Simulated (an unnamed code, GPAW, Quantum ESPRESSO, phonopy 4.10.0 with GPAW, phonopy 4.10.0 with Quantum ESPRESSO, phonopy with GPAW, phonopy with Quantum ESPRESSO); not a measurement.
## RbTaTe3 (Pm-3m): frozen phonons in the unit cell

Is this structure of RbTaTe3 (Pm-3m) stable at the zone centre, and do the programs agree?

Main program and level: Quantum ESPRESSO 7.5; DFT PBEsol, plane waves, GBRV ultrasoft pseudopotentials (first level).

The structure was built from a prototype and need not be the compound's stable phase.

## (1) Starting point

It takes space group Pm-3m (No. 221, cubic). Conventional cell: a = 5.529 Å, b = 5.529 Å, c = 5.529 Å, α = 90.00°, β = 90.00°, γ = 90.00°. Nearest to Rb lie 12 Te at 3.91 Å. Nearest to Ta lie 6 Te at 2.76 Å. Nearest to Te lie 2 Ta at 2.76 Å and 4 Rb at 3.91 Å. Farther neighbours and most contacts between anions are not listed.

## (2) A first look

A cheap run with smearing and empty bands tells whether the crystal has a gap, which sets the smearing width and the k meshes later on.

This step: DFT PBEsol, scalar-relativistic, plane waves, PAW; PAW set soft_1 (unnamed code).

Input file input.yaml:

```yaml
crystal:
  lattice:
    - [5.529, 0.0, 0.0]
    - [0.0, 5.529, 0.0]
    - [0.0, 0.0, 5.529]
  atoms:
    - { symbol: Rb, position: [0.0, 0.0, 0.0] }
    - { symbol: Ta, position: [0.5, 0.5, 0.5] }
    - { symbol: Te, position: [0.5, 0.5, 0.0] }
    - { symbol: Te, position: [0.5, 0.0, 0.5] }
    - { symbol: Te, position: [0.0, 0.5, 0.5] }
kpoints:
  mp_grid: { grid: [4, 4, 4] }
hamiltonian:
  xc: pbesol
  pseudopotentials: { kind: paw, paw: { folder: soft_1 }, xc_functional: pbe }
scf:
  occupations: { method: gaussian, width: 0.1 }
output:
  forces: true
  stress: true
  eigenvalues: true
```

Started as:

```
$ dft run input.yaml --threads 4 --pin off --max-ram 9216MiB --backend cpu --events-out ev --progress --plain --runs-dir out
```

Then come: the level's own cell, Quantum ESPRESSO PBEsol; displaced cells, Quantum ESPRESSO PBEsol (own cell); from forces to phonons, Quantum ESPRESSO PBEsol (own cell); forces on displaced atoms, GPAW LDA; force constants by phonopy, GPAW LDA; the two compared: Quantum ESPRESSO PBEsol GBRV ultrasoft 40 (own cell) and GPAW LDA 500; displaced cells, GPAW LDA dzp; all levels side by side. Settings of the main run: X PBEsol, P GBRV ultrasoft, cutoff 40 Ry, smearing width 0.00735 Ry, 6×6×6 k-mesh, own relaxed cell on, 1×1×1 supercell, displacement 0.03 Å, n displaced cells 3.

Before running: what should come out for the highest and lowest optical mode, Quantum ESPRESSO PBEsol GBRV ultrasoft 40 (own cell)?

With Quantum ESPRESSO PBEsol the optical modes of RbTaTe3 at the zone centre run from 10 to 175 cm⁻¹, so it is stable at Γ. In the first level's cell, GPAW LDA 500 misses Quantum ESPRESSO PBEsol GBRV ultrasoft 40 by 5.2 % of its highest frequency (root mean square). The levels ran on unlike k meshes (6×6×6 and 8×8×8), which enters the differences in a metal.

```
highest and lowest optical mode, Quantum ESPRESSO PBEsol GBRV ultrasoft 40 (own cell) : 175 and 10 cm⁻¹
highest and lowest optical mode, GPAW LDA 500                                         : 164 and 23 cm⁻¹
highest optical zone-centre mode (no LO-TO term) (first level)                        : 174.9 cm⁻¹
```

No phonons were obtained from GPAW LDA dzp. No row of the table has an imaginary mode at the zone centre; other wavevectors were not solved. These are harmonic frequencies at zero temperature: anharmonic shifts and linewidths and thermal expansion are left out. Spin-orbit coupling is left out, which can matter for the heavy elements here. In a metal the frequencies hang on the k mesh and the smearing, most of all near Kohn anomalies. The unnamed code's run uses PAW files made for PBE under another functional. The structure is a hypothetical one, built on a prototype. The electrons are smeared by 0.1 eV in the forces, which acts like an electron temperature; in a metal or semimetal, modes can move by several per cent with it and with the k mesh.

Measured cost of this study's runs, whether or not they are used above (RbTaTe3, 5 atoms), on shared hosts:

| program | run | level | k-mesh | cutoff | basis | supercell | hardware | wall time |
| --- | --- | --- | --- | --- | --- | --- | --- | --- |
| unnamed code | SCF | PBEsol | 4×4×4 | 420 eV | – | – | 4 threads of Arm Neoverse V2 | 1.1 s |

[Host names and launcher messages were left out of these logs when they were recorded.]

[Logs are printed without paths, hosts, clocks, repeated set-up lines and the standing remarks that a program may print on its own settings, such as how far it seeks lower states.]

[Hosts, paths, dates, database ids (printed as entryN), source tags and the programs' standing remarks are cut or masked in the printed files.]
